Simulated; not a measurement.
# Simulated STM of Mo(110)-(rectangular two-atom cell)-Li, hollow site, part 4 of 4

Wanted: filled- and empty-state images of Mo(110)-(rectangular two-atom cell)-Li, hollow site.

Plane-wave DFT, PBE, built-in PAW (the session's first sound run).

So far, work function, upper face (eV): step 2 (relaxing the slab, PBE) 2.35; step 3 (band densities for the images, PBE) 2.32; step 4 (another functional: hamiltonian.xc = "lda") 2.42.

### 5. Another functional: hamiltonian.xc = "r2scan"

This step: plane-wave DFT, r2SCAN, built-in PAW; Tersoff-Hamann images, but for the change named below.

The geometry is kept and the functional is r2SCAN; other changes against the main runs: but for the change named below files and cutoff 420 → 500.

File input.yaml:

```yaml
crystal:
  lattice:
    - [4.4547727215, 0.0, 0.0]
    - [0.0, 3.15, 0.0]
    - [0.0, 0.0, 26.1268296122]
  atoms:
    - { symbol: Mo, position: [0.0, 0.0, 0.3253360674] }
    - { symbol: Mo, position: [0.5, 0.5, 0.3253360674] }
    - { symbol: Mo, position: [0.0, 0.5, 0.410588905] }
    - { symbol: Mo, position: [0.5, 0.0, 0.410588905] }
    - { symbol: Mo, position: [2.8681e-05, 0.0, 0.4961784732] }
    - { symbol: Mo, position: [0.5000296996, 0.5, 0.4964622075] }
    - { symbol: Mo, position: [-4.12077e-05, 0.5, 0.5781213379] }
    - { symbol: Mo, position: [0.4999308139, 0.0, 0.5823167991] }
    - { symbol: Li, position: [1.0000021079, 0.0, 0.6659454778] }
kpoints:
  mp_grid: { grid: [14, 20, 1] }
hamiltonian:
  xc: r2scan
scf:
  occupations: { method: fermi_dirac, width: 0.05 }
  convergence: { dr2_threshold: 1.0e-09 }
  n_extra_bands: 20
efield:
  axis: 3
  dipole_correction: true
  ramp_position: 0.97
  ramp_width: 0.06
output:
  band_densities: [{ e_range: [-0.5, 0] }, { e_range: [0, 0.5] }]
  write_potential: true
  write_density: true
  volumetric_format: npy
```

Run with:

```sh
$ dft run input.yaml --threads 4 --pin off --max-ram 6144MiB --backend cpu --events-out ev --progress --plain --runs-dir out
```

Numbers of over 12 decimals in the logs are rounded to 6 here.

Log:

```text
[...]
Crystal: 9 atoms, lattice volume = 366.626 Å³
Basis set: ecut = 500 eV, 9233 PW (Γ), exchange–correlation on 144×96×768 points (64 copies of the dense FFT grid, shifted against one another)
Bands: 78, of which v1, the nominal top of the filled ones, is band 58 counted from 1 (57 counted from 0)
Symmetry: 2 space group operations
[...]
k-points: 88 of 280 (time reversal used)
[...]
SCF iter   1: F=—  HF=-39941.259187 eV  |F-HF|=—  |Δ(HF+E_count)|=         —  Δρ=8.94e-3  dr2=5.38e0  dr2_τ=1.73e-1  ethr=1.77e-3  p=0.270 e·Å  D=1.33e-1 V/Å  ΔV_dip=-3.49 eV  dr2_dipole=3.24e0  V_vac-E_F(+/−)=1.46/4.94 eV  ⟨swp⟩=7.8  Hψ=30427  notcnv=0  defer=155
[...]
SCF iter  13: F=-39941.185271 eV  HF=-39941.185271 eV  |F-HF|=2.91e-10  |Δ(HF+E_count)|=  4.87e-10  Δρ=1.13e-7  dr2=8.26e-11  dr2_τ=9.01e-12  ethr=1.00e-12  p=0.191 e·Å  D=9.42e-2 V/Å  ΔV_dip=-2.46 eV  dr2_dipole=1.46e-12  V_vac-E_F(+/−)=2.22/4.69 eV  ⟨swp⟩=2.1  Hψ=15551  notcnv=0
SCF 1 converged in 13 iterations: F = -39941.185271 eV  dr2 = 8.26e-11
[...]
SCF converged after 13 iterations
an eigenvalue changed by more than its tolerance at an iteration that met the thresholds in force, so the SCF went on 1 time: the last check found none over its tolerance
Free energy (F): -39941.185271 eV
[...]
Internal energy: -39941.129533 eV  (E = F + TS)
E sigma→0 (E₀):  -39941.157402 eV
Entropy (-TS):   -0.055738 eV (-6.193 meV/atom)
Fermi energy:    5.229515 eV
Dipole field:    D = 0.094222 V/Å  (p = 0.190903 e·Å, saw-weighted, corrected)
Work function:   Φ+ = 2.2245 eV   Φ− = 4.6863 eV
[...]
--- Band table (eV; the first three rows and the last of 88) ---
  k-point 0: bands = [... 54 lower, 4.6935, 5.6533, 5.6624, 5.6852, 5.7900, 6.0202, 6.2447, 6.4046, ... 16 higher]
  k-point 1: bands = [... 54 lower, 4.6202, 5.4909, 5.6398, 5.6526, 5.8015, 6.1186, 6.3347, 6.4305, ... 16 higher]
  k-point 2: bands = [... 54 lower, 4.5176, 5.0985, 5.5502, 5.5952, 5.8979, 6.1939, 6.5076, 6.5524, ... 16 higher]
  k-point 87: bands = [... 54 lower, 5.9623, 6.1887, 6.1986, 6.8275, 6.8732, 6.8989, 6.9345, 7.0007, ... 16 higher]
--- Band densities, each state counted as filled ---
  window                                       electrons  max residual (eV)  cut levels
  e_range: [-0.5, 0]                            3.221429             3.0e-6           0
  e_range: [0, 0.5]                             4.121429             3.7e-5           0
```

Run time: 3.7 min. Hardware: 4 threads of Arm Neoverse V1, shared host; peak memory 3.8 GiB; 15 min of CPU time.

Numbers from this step:

```yaml
energy_at_zero_smearing: -39941.1574 eV
work_function_upper_face: 2.225 eV
work_function_lower_face: 4.686 eV
dipole_along_the_normal: 0.1909 e·Å
decay_constant_at_minus_0p5_v: 0.8589 Å⁻¹
decay_constant_at_plus_0p5_v: 0.6823 Å⁻¹
step_between_the_vacuum_levels: -2.462 eV
```

Tip height over the top atom over a1 and a2. Constant current at the density 1.622e-04 e/Å^3, sample bias -0.5 V.

Ten even steps from '_' (2.92 Å) to '@' (3.09 Å):
```
##****++==--::__________::--==++****
####**++==--::..______..::--==++**##
####**++==--::..______..::--==++**##
######**==--::..______..::--==**####
%%%%##**++--::..______..::--++**##%%
%%%%##**++==::..______..::==++**##%%
%%%%%%##++==::..______..::==++##%%%%
@@@@%%##**==--..______..--==**##%%@@
@@@@%%##**==--..______..--==**##%%@@
@@@@%%##**==--..______..--==**##%%@@
@@@@@@##**==--::..__..::--==**##@@@@
@@@@@@%%**==--::..__..::--==**%%@@@@
@@@@@@##**==--::..__..::--==**##@@@@
@@@@%%##**==--..______..--==**##%%@@
@@@@%%##**==--..______..--==**##%%@@
@@@@%%##**==--..______..--==**##%%@@
%%%%%%##++==::..______..::==++##%%%%
%%%%##**++==::..______..::==++**##%%
%%%%##**++--::..______..::--++**##%%
######**==--::..______..::--==**####
####**++==--::..______..::--==++**##
####**++==--::..______..::--==++**##
##****++==--::__________::--==++****
##****++==--::__________::--==++****
```
Columns: a1 from 0 to 0.944; rows upwards: a2 from 0 to 0.958.

Tip height over the top atom over a1 and a2. Constant current at the density 5.570e-04 e/Å^3, sample bias +0.5 V.

Ten even steps from '0' (2.91 Å) to '9' (3.08 Å):
```
887654210001245678
887654210001245678
888654210001245688
988754210001245788
988754210001245788
998754210001245789
998764210001246789
998764210001246789
998764210001246789
998764210001246789
998764210001246789
998764210001246789
998764210001246789
998764210001246789
998764210001246789
998764210001246789
998764210001246789
998754210001245789
988754210001245788
988754210001245788
888654210001245688
887654210001245678
887654210001245678
887654210001245678
```
Columns: a1 from 0 to 0.944; rows upwards: a2 from 0 to 0.958.

The work function comes to 2.22 eV, -0.09 eV from the first level.

### 6. The same run with other settings

This step: plane-wave DFT, PBE, built-in PAW; Tersoff-Hamann images.

A run with a changed input: it repeats the earlier run that gave the images with kpoints.mp_grid.grid from [14, 20, 1] to [4, 5, 1]; its output block differs too.

input.yaml: that of step 5 with these lines changed.

```diff
@@ -16,5 +16,5 @@
 kpoints:
-  mp_grid: { grid: [14, 20, 1] }
+  mp_grid: { grid: [4, 5, 1] }
 hamiltonian:
-  xc: r2scan
+  xc: pbe
 scf:
```

Log:

```text
[...]
Crystal: 9 atoms, lattice volume = 366.626 Å³
Basis set: ecut = 420 eV, 7159 PW (Γ)
Bands: 78, of which v1, the nominal top of the filled ones, is band 58 counted from 1 (57 counted from 0)
Symmetry: 2 space group operations
[...]
k-points: 9 of 20 (time reversal used)
[...]
SCF iter   1: F=—  HF=-39848.538099 eV  |F-HF|=—  |Δ(HF+E_count)|=         —  Δρ=7.09e-3  dr2=6.92e0  ethr=1.77e-3  p=0.270 e·Å  D=1.33e-1 V/Å  ΔV_dip=-3.49 eV  dr2_dipole=4.65e0  V_vac-E_F(+/−)=1.49/4.97 eV  ⟨swp⟩=8.0  Hψ=3193  notcnv=0  defer=8
[...]
SCF iter  12: F=-39848.385047 eV  HF=-39848.385047 eV  |F-HF|=6.55e-11  |Δ(HF+E_count)|=   1.73e-9  Δρ=3.04e-7  dr2=6.18e-10  ethr=1.00e-12  p=0.169 e·Å  D=8.33e-2 V/Å  ΔV_dip=-2.18 eV  dr2_dipole=1.72e-11  V_vac-E_F(+/−)=2.43/4.61 eV  ⟨swp⟩=12.8  Hψ=2227  notcnv=0
SCF 1 converged in 12 iterations: F = -39848.385047 eV  dr2 = 6.18e-10
[...]
SCF converged after 12 iterations
Free energy (F): -39848.385047 eV
[...]
Internal energy: -39848.313089 eV  (E = F + TS)
E sigma→0 (E₀):  -39848.349068 eV
Entropy (-TS):   -0.071959 eV (-7.995 meV/atom)
Fermi energy:    5.203452 eV
Dipole field:    D = 0.083329 V/Å  (p = 0.168833 e·Å, saw-weighted, corrected)
Work function:   Φ+ = 2.4330 eV   Φ− = 4.6101 eV
[...]
--- Band table (eV; the first three rows and the last of 9) ---
  k-point 0: bands = [... 54 lower, 4.7359, 5.5412, 5.6009, 5.6064, 5.7298, 5.9290, 6.1372, 6.2850, ... 16 higher]
  k-point 1: bands = [... 54 lower, 4.2771, 4.6276, 5.1733, 5.3132, 5.7304, 5.9675, 6.0722, 6.1001, ... 16 higher]
  k-point 2: bands = [... 54 lower, 3.7981, 4.3233, 4.3765, 4.5906, 4.7158, 5.1348, 5.6646, 5.7894, ... 16 higher]
  k-point 8: bands = [... 54 lower, 5.4630, 5.5203, 5.7049, 6.2207, 6.4213, 6.4473, 6.5900, 6.6590, ... 16 higher]
--- Band densities, each state counted as filled ---
  window                                       electrons  max residual (eV)  cut levels
  e_range: [-0.5, 0]                            3.600000             5.4e-6           0
  e_range: [0, 0.5]                             4.700000             5.7e-5           0
```

It took 10 s on 4 threads; peak memory 0.93 GiB; 40 s of CPU time.

| quantity | this run | earlier run | difference |
| --- | --- | --- | --- |
| work function, upper face (eV) | 2.433 | 2.318 | 0.11 |
| work function, lower face (eV) | 4.610 | 4.637 | -0.027 |
| dipole along the normal (e·Å) | 0.1688 | 0.1798 | -0.011 |
| decay constant at -0.5 V (Å⁻¹) | 0.8585 | 0.8411 | 0.017 |
| corrugation at -0.5 V, setpoint from 3 Å (Å) | 0.1347 | 0.1747 | -0.040 |
| decay constant at +0.5 V (Å⁻¹) | 0.6591 | 0.6608 | -0.0017 |
| corrugation at +0.5 V, setpoint from 3 Å (Å) | 0.1298 | 0.2480 | -0.12 |

What moves beyond 0.01 in its unit (for the dipole 0.5 % and 5e-5 e·Å, for corrugations under 0.1 Å a tenth of their size): dipole along the normal (-0.011 e·Å), corrugation at +0.5 V, setpoint from 3 Å (-0.118 Å), work function, upper face (+0.115 eV), corrugation at -0.5 V, setpoint from 3 Å (-0.04 Å) and work function, lower face (-0.0268 eV), among others.

The change shows in the results, which are not taken further.

### 7. Varying the input: basis.xc_grid = 4

Another changed input: it repeats the earlier run that gave the images with basis.xc_grid to 4; its output block differs too.

input.yaml: that of step 6 with these lines changed.

```diff
@@ -16,3 +16,3 @@
 kpoints:
-  mp_grid: { grid: [4, 5, 1] }
+  mp_grid: { grid: [14, 20, 1] }
 hamiltonian:
@@ -33 +33,3 @@
   volumetric_format: npy
+basis:
+  xc_grid: 4
```

Log:

```text
[...]
Crystal: 9 atoms, lattice volume = 366.626 Å³
Basis set: ecut = 420 eV, 7159 PW (Γ), exchange–correlation on 120×96×720 points (64 copies of the dense FFT grid, shifted against one another)
Bands: 78, of which v1, the nominal top of the filled ones, is band 58 counted from 1 (57 counted from 0)
Symmetry: 2 space group operations
[...]
k-points: 88 of 280 (time reversal used)
[...]
SCF iter   1: F=—  HF=-39848.613491 eV  |F-HF|=—  |Δ(HF+E_count)|=         —  Δρ=7.28e-3  dr2=7.11e0  ethr=1.77e-3  p=0.270 e·Å  D=1.33e-1 V/Å  ΔV_dip=-3.49 eV  dr2_dipole=4.59e0  V_vac-E_F(+/−)=1.48/4.97 eV  ⟨swp⟩=8.2  Hψ=31061  notcnv=0  defer=132
[...]
SCF iter  12: F=-39848.490185 eV  HF=-39848.490185 eV  |F-HF|=0.00e0  |Δ(HF+E_count)|=   7.57e-9  Δρ=2.04e-7  dr2=3.02e-10  ethr=1.00e-12  p=0.180 e·Å  D=8.88e-2 V/Å  ΔV_dip=-2.32 eV  dr2_dipole=1.66e-13  V_vac-E_F(+/−)=2.32/4.64 eV  ⟨swp⟩=12.6  Hψ=21561  notcnv=0
SCF 1 converged in 12 iterations: F = -39848.490185 eV  dr2 = 3.02e-10
[...]
SCF converged after 12 iterations
Free energy (F): -39848.490185 eV
[...]
Internal energy: -39848.427166 eV  (E = F + TS)
E sigma→0 (E₀):  -39848.458675 eV
Entropy (-TS):   -0.063019 eV (-7.002 meV/atom)
Fermi energy:    5.223964 eV
Dipole field:    D = 0.088759 V/Å  (p = 0.179835 e·Å, saw-weighted, corrected)
Work function:   Φ+ = 2.3179 eV   Φ− = 4.6369 eV
[...]
--- Band table (eV; the first three rows and the last of 88) ---
  k-point 0: bands = [... 54 lower, 4.7624, 5.5815, 5.6209, 5.6661, 5.7586, 5.9834, 6.1878, 6.3290, ... 16 higher]
  k-point 1: bands = [... 54 lower, 4.6956, 5.4581, 5.5714, 5.6385, 5.7804, 6.0974, 6.2650, 6.3309, ... 16 higher]
  k-point 2: bands = [... 54 lower, 4.5732, 5.0936, 5.5374, 5.5667, 5.8756, 6.1439, 6.4167, 6.4529, ... 16 higher]
  k-point 87: bands = [... 54 lower, 5.9437, 6.1417, 6.1553, 6.6956, 6.7241, 6.7487, 6.7937, 6.8404, ... 16 higher]
--- Band densities, each state counted as filled ---
  window                                       electrons  max residual (eV)  cut levels
  e_range: [-0.5, 0]                            3.385714             6.0e-6           0
  e_range: [0, 0.5]                             4.485714             1.5e-4           0
```

Run time: 1.7 min. Hardware: 4 threads; peak memory 2.9 GiB; 6.9 min of CPU time.

This step gave:

| Property | Result |
| --- | --- |
| energy at zero smearing | -39848.4587 eV |
| work function, upper face | 2.318 eV |
| work function, lower face | 4.637 eV |
| dipole along the normal | 0.1798 e·Å |
| decay constant at -0.5 V | 0.8418 Å⁻¹ |
| decay constant at +0.5 V | 0.6616 Å⁻¹ |
| step between the vacuum levels | -2.319 eV |

Tip height over the top atom over a1 and a2. Constant current at the density 1.657e-04 e/Å^3, sample bias -0.5 V.

Ten even steps from '0' (2.91 Å) to '9' (3.09 Å):
```
777665543321000000012334556677
777766543321000000012334566777
777766543321000000012334566777
887776544321000000012344567778
888776554321100000112345567788
888876654321100000112345667888
998877654321100000112345677889
999887654321100000112345678899
999887654322100000122345678899
999987665332100000123356678999
999987765432100000123456778999
999987765432100000123456778999
999987765432100000123456778999
999987665332100000123356678999
999887654322100000122345678899
999887654321100000112345678899
998877654321100000112345677889
888876654321100000112345667888
888776554321100000112345567788
887776544321000000012344567778
777766543321000000012334566777
777766543321000000012334566777
777665543321000000012334556677
777665543221000000012234556677
```
Columns: a1 from 0 to 0.967; rows upwards: a2 from 0 to 0.958.

Tip height over the top atom over a1 and a2. Constant current at the density 6.871e-04 e/Å^3, sample bias +0.5 V.

Ten even steps from '0' (2.86 Å) to '9' (3.11 Å):
```
999887654432100000123445678899
999887654432100000123445678899
999887654432100000123445678899
999887654432100000123445678899
999887654432100000123445678899
999887665432100000123456678899
999987665432100000123456678999
999987765432100000123456778999
999987765432100000123456778999
999987765432100000123456778999
999987765432100000123456778999
999987765432100000123456778999
999987765432100000123456778999
999987765432100000123456778999
999987765432100000123456778999
999987765432100000123456778999
999987665432100000123456678999
999887665432100000123456678899
999887654432100000123445678899
999887654432100000123445678899
999887654432100000123445678899
999887654432100000123445678899
999887654432100000123445678899
999887654432100000123445678899
```
Columns: a1 from 0 to 0.967; rows upwards: a2 from 0 to 0.958.

| quantity | this run | earlier run | difference |
| --- | --- | --- | --- |
| work function, upper face (eV) | 2.318 | 2.318 | -1.4e-4 |
| work function, lower face (eV) | 4.637 | 4.637 | -6.4e-6 |
| dipole along the normal (e·Å) | 0.1798 | 0.1798 | 1.1e-5 |
| decay constant at -0.5 V (Å⁻¹) | 0.8418 | 0.8411 | 6.9e-4 |
| corrugation at -0.5 V, setpoint from 3 Å (Å) | 0.1748 | 0.1747 | 4.5e-5 |
| decay constant at +0.5 V (Å⁻¹) | 0.6616 | 0.6608 | 7.7e-4 |
| corrugation at +0.5 V, setpoint from 3 Å (Å) | 0.2476 | 0.2480 | -4.5e-4 |

Nothing in the table moves by 0.01 in its unit (for the dipole 0.5 % and 5e-5 e·Å).

### 8. Results

```yaml
work_function: 2.32 eV
filled_states_sample_bias_minus_0p1_v_setpoint_the_mean_density_at_3_a: corrugation 0.14 Å, highest over Mo
filled_states_sample_bias_minus_0p1_v_setpoint_the_mean_density_at_5_a: corrugation 0.032 Å, highest over Mo
filled_states_sample_bias_minus_0p5_v_setpoint_the_mean_density_at_3_a: corrugation 0.17 Å, highest over Mo
filled_states_sample_bias_minus_0p5_v_setpoint_the_mean_density_at_5_a: corrugation 0.048 Å, highest over Mo
filled_states_sample_bias_minus_1_v_setpoint_the_mean_density_at_3_a: corrugation 0.18 Å, highest over Mo
filled_states_sample_bias_minus_1_v_setpoint_the_mean_density_at_5_a: corrugation 0.048 Å, highest over Mo
empty_states_sample_bias_plus_0p1_v_setpoint_the_mean_density_at_3_a: corrugation 0.23 Å, highest over Mo
empty_states_sample_bias_plus_0p1_v_setpoint_the_mean_density_at_5_a: corrugation 0.062 Å, highest over Mo
empty_states_sample_bias_plus_0p5_v_setpoint_the_mean_density_at_3_a: corrugation 0.25 Å, highest over Mo
empty_states_sample_bias_plus_0p5_v_setpoint_the_mean_density_at_5_a: corrugation 0.056 Å, highest over Mo
empty_states_sample_bias_plus_1_v_setpoint_the_mean_density_at_3_a: corrugation 0.32 Å, highest over Mo
empty_states_sample_bias_plus_1_v_setpoint_the_mean_density_at_5_a: corrugation 0.069 Å, highest over Mo
```

**Reading.** The bright spots lie over Mo in the filled states and over Mo in the empty states, with corrugations from 0.032 to 0.32 Å. Between 3 and 5 Å the density falls as exp(−2κz) with κ from 0.61 to 0.84 Å⁻¹, so the current drops by a factor of 3.4 to 5.4 per ångström. Windows of 0.1 eV or less hold few states of the mesh, so their images are sensitive to sampling. The Tersoff-Hamann model takes an s-wave tip and leaves out forces between tip and sample. The in-plane cell was held at the value typed in, not relaxed. Spin-orbit coupling is left out, which matters for the bands of elements this heavy.

[Logs are printed without paths, hosts, clocks, repeated set-up lines and the standing remarks that a program may print on its own settings, such as how far it seeks lower states.]

[Hosts, paths, dates, database ids (printed as entryN), source tags and the programs' standing remarks are cut or masked in the printed files.]
